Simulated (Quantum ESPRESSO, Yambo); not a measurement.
# SnS2 (1T monolayer): G0W0 with Yambo, start to end, part 2 of 2

How does a plane-wave GW calculation on SnS2 (1T monolayer) run from the first input to the gap?

Quantum ESPRESSO 7.5 and Yambo 5.3.0; PBE and many-body steps on it, plane waves. Known limits of the many-body steps: not at the basis limit; exchange with frozen shells missing; no spin-orbit coupling.

So far. Step 3 (Bands along the symmetry lines): The gap is 1.556 eV, −0.064 eV from the run before at this level. Step 4 (Empty states on the mesh, 6×6×1 mesh, 250 bands): On this mesh the gap is 1.555 eV.

**5. Conversion and set-up**

This step: Yambo 5.3.0; conversion and set-up on PBE, plane waves, norm-conserving pseudopotentials.

The states are converted to the many-body program's format and the q mesh is built.

On the command line:

```sh
(cd o/x.save; p2y > p2y.log; mv SAVE ../..); yambo > setup.log
```

The program printed:

```text
 Yambo, version 5.3.0

 [02] CORE Variables Setup
 =========================

  [02.01] Unit cells
  ==================

  Cell kind             :  HCP
  Atoms in the cell     :  Sn  S
  number of Sn atoms    :  1
  number of S  atoms    :  2

  List of atomic masses
  Mass of Sn    :  118.7100
  Mass of S     :  32.06000

  List of atomic coordinates    : [cc]
  Sn1       :   0.00000   0.00000  14.17295  order 1
  S1       : -0.16110E-09   4.0423       16.970      order 2
  S2       :   3.50073   2.02115  11.37565  order 3

  Alat factors          :   7.00147   6.06345  28.34589 [a.u.]
  Direct lattice volume :   1203.37    [a.u.]
  Direct lattice vectors:  A[ 1 ]  A[ 2 ]  A[ 3 ]
   A[ 1 ]:   1.0000     -0.62332E-10   0.0000      [iru]
    7.0015     -0.37795E-09   0.0000      [cc]
   A[ 2 ]: -0.500000  1.000000  0.000000  [iru]
  -3.500733  6.063447  0.000000  [cc]
   A[ 3 ]:  0.000000  0.000000  1.000000  [iru]
    0.00000   0.00000  28.34589  [cc]

  Recip. lattice volume :  0.206130 [a.u.]
  Recip. lattice vectors:  B[ 1 ]  B[ 2 ]  B[ 3 ]
   B[ 1 ]:  1.000000  0.500000  0.000000  [iku]
   0.897410  0.518120 -0.000000  [cc]
   B[ 2 ]:  0.62332E-10   1.0000       0.0000      [iku]
   0.55937E-10   1.0362      -0.0000      [cc]
   B[ 3 ]:  0.000000  0.000000  1.000000  [iku]
  -0.000000 -0.000000  0.221661  [cc]

  [02.02] Symmetries
  ==================

  Inversion symmetry    : yes
  Spatial inversion     : yes
  Inversion index       :   7
  K-space Time-reversal : no
  Magnetic symmetries   : no
  Group table correct   : yes
  Symmetries units      :  [cc]

   [S  1]:   1.0000      0.34850E-26   0.0000     -0.10928E-15   1.0000       0.0000       0.0000       0.0000       1.0000
   [S  2]:   1.0000     -0.10796E-09   0.0000     -0.93498E-10  -1.0000       0.0000       0.0000       0.0000      -1.0000
   [S  3]: -0.500000  0.866025  0.000000 -0.866025 -0.500000  0.000000  0.000000  0.000000  1.000000
[...]
[S 11]:  0.500000  0.866025  0.000000  0.866025 -0.500000  0.000000  0.000000  0.000000  1.000000
   [S 12]:  0.500000 -0.866025  0.000000 -0.866025 -0.500000  0.000000  0.000000  0.000000  1.000000

  [02.03] Reciprocal space
  ========================

  nG shells         :   3919
  nG charge         :   83179
  nG WFs            :  12783
  nC WFs            :  10455
  G-vecs. in first 80 shells:  [ Number ]
     1    3    5    7    9   15   27   29   41
    53   55   67   79   81   93   95  101  113
   125  137  149  151  163  175  181  193  205
[...]
787   811   823   835   847   871   873   885
  ...
  Shell energy in first 80 shells:  [ mHa ]
[...]
4583.28      4604.27      4642.68      4688.69      4815.10      4832.07      4856.64      4930.34      4962.05
    5053.17      5120.17      5148.32      5225.14      5330.55      5352.00      5446.24      5527.54      5685.21
[...]
K/Q-points units:
  rlu = crystal or reduced units; cc = cartesian coordinates; iku = interal k-units

  K [1]          [rlu]:  0.000000  0.000000  0.000000
         WF components:  10387
  K [2]          [rlu]:  0.37768E-26  0.16667       0.0000
         WF components:  10387
  K [3]          [rlu]:  0.75536E-26  0.33333       0.0000
         WF components:  10378
  K [4]          [rlu]:  0.52571E-26 -0.50000       0.0000
         WF components:  10420
  K [5]          [rlu]:  0.166667  0.166667  0.000000
         WF components:  10391
  K [6]          [rlu]:  0.166667  0.333333  0.000000
         WF components:  10418
  K [7]          [rlu]:  0.333333  0.333333  0.000000
         WF components:  10455

  [02.05] Energies & Occupations
  ==============================

  [X] === General ===
  [X] Electronic Temperature                        :  0.000000  0.000000 [eV K]
  [X] Bosonic    Temperature                        :  0.000000  0.000000 [eV K]
  [X] Finite Temperature mode                       : no
  [X] El. density                                   :  0.14580E+24 [cm-3]
  [X] Fermi Level                                   : -1.765328 [eV]

  [X] === Gaps and Widths ===
  [X] Conduction Band Min                           :  1.555296 [eV]
  [X] Valence Band Max                              :  0.000000 [eV]
  [X] Filled Bands                                  :  13
  [X] Empty Bands                                   :   14  250
  [X] Direct Gap                                    :  1.791881 [eV]
  [X] Direct Gap localized at k                     :   4
  [X] Indirect Gap                                  :  1.555296 [eV]
  [X] Indirect Gap between kpts                     :   2   4
  [X] Last valence band width                       :  0.561654 [eV]
  [X] 1st conduction band width                     :  1.274580 [eV]

  E @ K [1]:  [eV]
  -20.75898 -20.75898 -20.72374 -20.70143 -20.70143 -13.22933 -11.54301  -4.81017
[...]
occ @ K [1]
[...]
E @ K [2]:  [eV]
[...]
occ @ K [2]
[...]
E @ K [3]:  [eV]
[...]
occ @ K [3]
[...]
E @ K [4]:  [eV]
[...]
occ @ K [4]
[...]
E @ K [5]:  [eV]
[...]
occ @ K [5]
[...]
E @ K [6]:  [eV]
[...]
occ @ K [6]
[...]
E @ K [7]:  [eV]
[...]
occ @ K [7]
[...]
0.000000  0.000000  0.000000  0.000000  0.000000  0.000000  0.000000  0.000000
   0.000000  0.000000  0.000000  0.000000  0.000000  0.000000  0.000000  0.000000

 [03] Transferred momenta grid and indexing
 ==========================================

 IBZ Q-points                                      :   7
 BZ  Q-points                                      :   36

 K/Q-points units:
 rlu = crystal or reduced units; cc = cartesian coordinates; iku = interal k-units

 Q [1]          [rlu]:  0.000000  0.000000  0.000000
 Q [2]          [rlu]: -0.21031E-16  0.16667       0.0000
 Q [3]          [rlu]: -0.42063E-16  0.33333       0.0000
 Q [4]          [rlu]:  0.63094E-16 -0.50000       0.0000
 Q [5]          [rlu]:  0.166667  0.166667  0.000000
 Q [6]          [rlu]:  0.166667  0.333333  0.000000
 Q [7]          [rlu]:  0.333333  0.333333  0.000000

  [03.01] X indexes
  =================

   [03.01.01] Sigma indexes
   ========================

 [06] Game Over & Game summary
```

**6. Screening and self-energy, 6×6×1 mesh, 250 bands, screening to 163.3 eV**

Now the one-shot GW correction: screening in the RPA, then the self-energy of the levels asked for.

This step: G0W0 on PBE, plane waves, norm-conserving pseudopotentials.

gw3.in

```
HF_and_locXC
gw0
dyson
ppa
em1d
rim_cut
rim_w
RandQpts= 3000000
RandGvec= 100 RL
CUTGeo= "slab z"
RandGvecW= 9 RL
EXXRLvcs= 64 Ry
VXCRLvcs= 256 Ry
Chimod= "HARTREE"
% BndsRnXp
 1 | 250 |
%
NGsBlkXp= 12 Ry
% LongDrXp
 1 | 1 | 0 |
%
% GbndRnge
 1 | 250 |
%
DysSolver= "n"
ExtendOut
PPAPntXp= 27.21138 eV
% QPkrange
 2 | 2 | 12 | 15 |
 4 | 4 | 12 | 15 |
 1 | 1 | 12 | 15 |
%
```

On the command line:

```sh
OMP_NUM_THREADS=1 mpirun -n 4 yambo -F gw3.in -J gw3 -C gw3 > gw3.log
```

The program printed:

```text
 Yambo, version 5.3.0

 [02] CORE Variables Setup
 =========================

  [... cell, symmetries and grids as in the set-up ...]

  [02.05] Energies & Occupations
  ==============================

  [X] === General ===
  [X] Electronic Temperature                        :  0.000000  0.000000 [eV K]
  [X] Bosonic    Temperature                        :  0.000000  0.000000 [eV K]
  [X] Finite Temperature mode                       : no
  [X] El. density                                   :  0.14580E+24 [cm-3]
  [X] Fermi Level                                   : -1.765328 [eV]

  [X] === Gaps and Widths ===
  [X] Conduction Band Min                           :  1.555296 [eV]
  [X] Valence Band Max                              :  0.000000 [eV]
  [X] Filled Bands                                  :  13
  [X] Empty Bands                                   :   14  250
  [X] Direct Gap                                    :  1.791881 [eV]
  [X] Direct Gap localized at k                     :   4
  [X] Indirect Gap                                  :  1.555296 [eV]
  [X] Indirect Gap between kpts                     :   2   4
  [X] Last valence band width                       :  0.561654 [eV]
  [X] 1st conduction band width                     :  1.274580 [eV]

 [03] Transferred momenta grid and indexing
 ==========================================

 IBZ Q-points                                      :   7
 BZ  Q-points                                      :   36

 K/Q-points units:
 rlu = crystal or reduced units; cc = cartesian coordinates; iku = interal k-units

 Q [1]          [rlu]:  0.000000  0.000000  0.000000
 Q [2]          [rlu]: -0.21031E-16  0.16667       0.0000
 Q [3]          [rlu]: -0.42063E-16  0.33333       0.0000
 Q [4]          [rlu]:  0.63094E-16 -0.50000       0.0000
 Q [5]          [rlu]:  0.166667  0.166667  0.000000
 Q [6]          [rlu]:  0.166667  0.333333  0.000000
 Q [7]          [rlu]:  0.333333  0.333333  0.000000

 [04] Coloumb potential Random Integration (RIM)
 ===============================================

 Performing RIM of v_slab

  [04.01] RIM initialization
  ==========================

  * Diagonal components only detected *

  8 x (sBL volume)        :  0.045807 [a.u.]
  sBZ random points       :  3000000
  Points outside the sBZ  :  24000829
  RL volume               :  0.206130 [a.u.]
  Integrated volume       :  0.206123 [a.u.]

  [04.02] RIM integrals
  =====================

  Gamma point sphere radius             :  0.040552 [a.u.]
  Points outside the sphere             :  2398884
  [Int_sBZ(q=0) 1/q^2]*(Vol_sBZ)^(-1/3) =:  7.515208
                                 should be <:  7.795600

  Summary of Coulomb integrals for non-metallic bands |Q|[au] RIM/Bare

  Q [1] 0.100000E-4 0.964032 * Q [2] 0.172707 1.010411
  Q [5] 0.299137 1.028083 * Q [3] 0.345413 1.025717
  Q [6] 0.456939 1.018228 * Q [4] 0.518120 1.014889
  Q [7] 0.598273 1.011400
  Non-periodic chartesian directions : none
  Optical renormalization            :  28.34589 [au]
  Polarizability dimension           : length

 [05] Coloumb potential CutOffslab
 =================================

 Cut directionsZ
 Slab Cutoff:Z
 Symmetry test passed : yes

 [06] Dipoles
 ============

  [06.01] Setup: observables and procedures
  =========================================

  [WARNING] [x,Vnl] slows the Dipoles computation. To neglect it rename the ns.kb_pp file

 [07] Dynamic Dielectric Matrix (PPA)
 ====================================

 [WR./gw3//ndb.pp]---------------------------------------------------------------
  Brillouin Zone Q/K grids (IBZ/BZ)                :    7   36    7   36
  RL vectors                                       :  12797 [WF]
  Coulomb cutoff potential                         : slab z
  Electronic Temperature                           :  0.000000 [K]
  Bosonic    Temperature                           :  0.000000 [K]
  PPA    diel. fun.  energies                      : Perdew, Burke & Ernzerhof(X)+Perdew, Burke & Ernzerhof(C)
  wavefunctions                                    : Perdew, Burke & Ernzerhof(X)+Perdew, Burke & Ernzerhof(C)
  Global Gauge                                     : length
  X matrix size                                    :   835
  X band range                                     :    1  250
  X e/h energy range                               : -1.000000 -1.000000 [eV]
  X Time ordering                                  : R
  X Hxc Kernel                                     : HARTREE
  X Drude frequency                                :  0.000000  0.000000
  X poles                                          :  100.0000 [o/o]
  RL vectors in the sum                            :  12797
  [r,Vnl] included                                 : yes
  Field direction                                  :  0.707107E-5  0.707107E-5   0.00000
  BZ energy Double Grid                            : no
  BZ energy DbGd points                            : 0
  BZ Q point size factor                           : -1.000000
  X Optical Averaged directions                    : none

 [08] Local Exchange-Correlation + Non-Local Fock
 ================================================

 [VXC] Plane waves :   83179
 [EXS] Plane waves :  10399

 QP @ state[ 1 ] K range:  1  2
 QP @ state[ 1 ] b range:  12  15
 QP @ state[ 2 ] K range:   4   4
 QP @ state[ 2 ] b range:  12  15

 [xc] Functional : Perdew, Burke & Ernzerhof(X)+Perdew, Burke & Ernzerhof(C)
 [xc] LIBXC used to calculate xc functional
  PP Number of Atomic Species                      :  2
  NLCC RL compoments                               :   83179
  PP Number of Atomic Species                      :  2
  NLCC RL compoments                               :   83179

 [xc] E_xc :  -12.74476 [Ha]
      E_xc :  -25.48952 [Ry]

  Local XC kind (lXC) : Perdew, Burke & Ernzerhof(X)+Perdew, Burke & Ernzerhof(C)
  Non-Local XC kind (nlXC) : Hartree-Fock

  Corrections @ K [1] :  [eV]
 <12|nlXC|12> = -15.72379 -0.41180E-17 <12|lXC|12> = -13.41674  0.80850E-31
 <13|nlXC|13> = -15.72379 -0.91552E-17 <13|lXC|13> = -13.41674  0.23602E-16
 <14|nlXC|14> = -9.005565 -0.98100E-18 <14|lXC|14> = -12.30817 -0.37763E-15
 <15|nlXC|15> = -6.773492  0.60667E-19 <15|lXC|15> = -10.52248 -0.63376E-29

  Corrections @ K [2] :  [eV]
 <12|nlXC|12> = -15.62689 -0.94218E-17 <12|lXC|12> = -12.33538  0.18882E-15
 <13|nlXC|13> = -15.77385  0.36921E-17 <13|lXC|13> = -13.39550  0.70806E-16
 <14|nlXC|14> = -9.546370  0.21336E-17 <14|lXC|14> = -13.10702 -0.23602E-16
 <15|nlXC|15> = -6.624990  0.50811E-18 <15|lXC|15> = -10.48068  0.70806E-16

  Corrections @ K [4] :  [eV]
 <12|nlXC|12> = -15.69258  0.90992E-18 <12|lXC|12> = -12.70784  0.94408E-16
 <13|nlXC|13> = -15.71428  0.63324E-17 <13|lXC|13> = -13.21024 -0.95146E-16
 <14|nlXC|14> = -8.752730 -0.24070E-17 <14|lXC|14> = -11.98997  0.11801E-16
 <15|nlXC|15> = -6.437170 -0.88952E-18 <15|lXC|15> = -10.43920 -0.23012E-15

 [09] Dyson equation: Newton solver
 ==================================

  [09.01] RIM-W interpolation
  ===========================

  [WARNING] RIM-W works only for 2D semiconductors with slab cutoff
  Found compatible q grid: 2D
  q_min[ 1 ]:  0.16667      0.18708E-11   0.0000     [rlu]
   0.166667  0.083333  0.000000 [iku]
  q_min[ 2 ]:  0.21031E-16  0.16667       0.0000     [rlu]
   0.10389E-10  0.16667       0.0000     [iku]
  G-vectors :   9
  G-vectors loaded:   63
  Number of interpolated frequencies:  2

  Evaluating coefficients q = 0
  Evaluating coefficients q = 0

  [09.02] RIM-W integrals
  =======================

  8 x (sBL volume)        :  0.045807 [a.u.]
  sBZ random points       :  3000000
  Points outside the sBZ  :  24000829
  RL volume               :  0.206130 [a.u.]
  Integrated volume       :  0.206123 [a.u.]

  [09.03] RIM integrals
  =====================

  Comparison between head Wc = W - v averages: < Wc > [au] RIM-W/RIM

   < -Wc [Q = 1] > 0.288679E-1 0.272753E-4 * < -Wc [Q = 2] > 0.005059 0.004882
   < -Wc [Q = 3] > 0.963012E-3 0.945335E-3 * < -Wc [Q = 4] > 0.333651E-3 0.330028E-3
   < -Wc [Q = 5] > 0.001392 0.001363 * < -Wc [Q = 6] > 0.472499E-3 0.467742E-3
   < -Wc [Q = 7] > 0.230536E-3 0.229337E-3

  Comparison between head Wc = W - v averages: < Wc > [au] RIM-W/RIM

   < -Wc [G = 1,G`=0] > 0.288679E-1 0.272753E-4 * < -Wc [G = 2,G`=0] >-0.001890 0.000000
   < -Wc [G = 3,G`=0] >-0.001890 0.000000 * < -Wc [G = 4,G`=0] > 0.754131E-5  0.00000
   < -Wc [G = 5,G`=0] > 0.752495E-5  0.00000 * < -Wc [G = 6,G`=0] > 0.136072E-3  0.00000
   < -Wc [G = 7,G`=0] > 0.136090E-3  0.00000 * < -Wc [G = 8,G`=0] >-0.289283E-4  0.00000
   < -Wc [G = 9,G`=0] >-0.289293E-4  0.00000

 [10] G0W0 (W PPA)
 =================

 [  GW  ] Bands range     :    1  250
 [GW/PPA] G damping       :  0.100000 [eV]

 QP @ state[ 1 ] K range:  1  2
 QP @ state[ 1 ] b range:  12  15
 QP @ state[ 2 ] K range:   4   4
 QP @ state[ 2 ] b range:  12  15

  Sc/G bands                                       :    1  250
  Sc/G damping                                     :  0.100000 ev
  Sc bands terminator                              : no
  Sx RL components                                 :  10399

  QP @ state[ 1 ] K range                          :  1  2
  QP @ state[ 1 ] b range                          :  12  15
  QP @ state[ 2 ] K range                          :   4   4
  QP @ state[ 2 ] b range                          :  12  15
  GF energies kind                                 : Perdew, Burke & Ernzerhof(X)+Perdew, Burke & Ernzerhof(C)
  GF WF`s kind                                     : Perdew, Burke & Ernzerhof(X)+Perdew, Burke & Ernzerhof(C)
  Xs energies kind                                 : Perdew, Burke & Ernzerhof(X)+Perdew, Burke & Ernzerhof(C)
  Xs WF`s kind                                     : Perdew, Burke & Ernzerhof(X)+Perdew, Burke & Ernzerhof(C)

 [14] Game Over & Game summary
```

This step gave:

```
G0W0 gap on the points computed              : 2.838 eV
starting gap on the mesh                     : 1.555 eV
k of the valence top                         : 0, 0.1667, 0
k of the conduction bottom                   : 0, -0.5, 0
least direct G0W0 gap on the computed points : 3.092 eV
Z at the valence top                         : 0.7537
Z at the conduction bottom                   : 0.7800
```

The gap on the mesh goes from 1.56 eV to 2.84 eV, a correction of +1.28 eV. The start differs from the 1.62 eV found before because the two sample other k points.

Limits: finite bands, cutoff and mesh; exchange with frozen shells missing; no spin-orbit coupling. v1 is the top filled band, c1 the lowest empty one. Levels before and after the correction, in eV, zero at the valence-band top of each column:

|  | conduction bottom | valence top |
| --- | --- | --- |
| Kohn-Sham | 1.56 | 0.00 |
| G0W0 | 2.84 | 0.00 |

|  | level | energy (eV) |
| --- | --- | --- |
| Kohn-Sham | (0 0.167 0) v2 | -0.611 |
| Kohn-Sham | (0 0.167 0) v1 | 0.000 |
| Kohn-Sham | (0 0.167 0) c1 | 2.830 |
| Kohn-Sham | (0 0.167 0) c2 | 4.631 |
| Kohn-Sham | (0 -0.5 0) v2 | -0.432 |
| Kohn-Sham | (0 -0.5 0) v1 | -0.237 |
| Kohn-Sham | (0 -0.5 0) c1 | 1.555 |
| Kohn-Sham | (0 -0.5 0) c2 | 4.801 |
| G0W0 | (0 0.167 0) v2 | -0.895 |
| G0W0 | (0 0.167 0) v1 | 0.000 |
| G0W0 | (0 0.167 0) c1 | 4.156 |
| G0W0 | (0 0.167 0) c2 | 5.768 |
| G0W0 | (0 -0.5 0) v2 | -0.584 |
| G0W0 | (0 -0.5 0) v1 | -0.254 |
| G0W0 | (0 -0.5 0) c1 | 2.838 |
| G0W0 | (0 -0.5 0) c2 | 5.993 |

**7. Where the time went**

Times are wall times on the hardware named with each run, good to a factor of about two.

| step | time | memory (GiB) |
| --- | --- | --- |
| ground state | 13 s | 0.43 |
| bands along the symmetry lines | 9.5 s | 0.35 |
| empty states on the mesh | 69 s | 1.1 |

**8. Outcome**

- PBE gap: 1.56 eV, indirect
- G0W0 gap on the mesh: 2.84 eV
- GW settings: 6×6×1 mesh, 250 bands, screening to 163.3 eV, Godby-Needs plasmon pole
- known limits: not at the basis limit; exchange with frozen shells missing; no spin-orbit coupling

**Reading.** G0W0 moves the gap on the mesh from 1.56 eV to 2.84 eV (+1.28 eV), with Z of 0.75 and 0.78 at the edges. Only 3 of the mesh's irreducible points were corrected, so a valley elsewhere could overtake. The dearest step here is «screening and self-energy». Bands and cutoff are finite, so the gap is not at the basis limit. The miss can reach some tenths of an eV and take either sign; the mesh is an error of its own. In the G0W0 run levels were corrected at 3 k points alone, so a gap called «on the mesh» is the least over those, and an edge elsewhere would be missed. The norm-conserving file of at least one element keeps a d shell over frozen s and p shells of the same row. Exchange with those shells is missing from the self-energy, an error of 0.3 to 0.9 eV in cases checked, whose sign depends on which edge lies on those atoms. The many-body steps are scalar-relativistic: spin-orbit coupling is not in them.

[Paths, hosts, dates, memory and timing lines, banners, echoed tables and standing remarks are left out of the program output.]

[Logs are printed without paths, hosts, clocks, repeated set-up lines and the standing remarks that a program may print on its own settings, such as how far it seeks lower states.]

[Runs of the session that timed out or met a known fault of the program may be left out.]

[Hosts, paths, dates, database ids (printed as entryN), source tags and the programs' standing remarks are cut or masked in the printed files.]
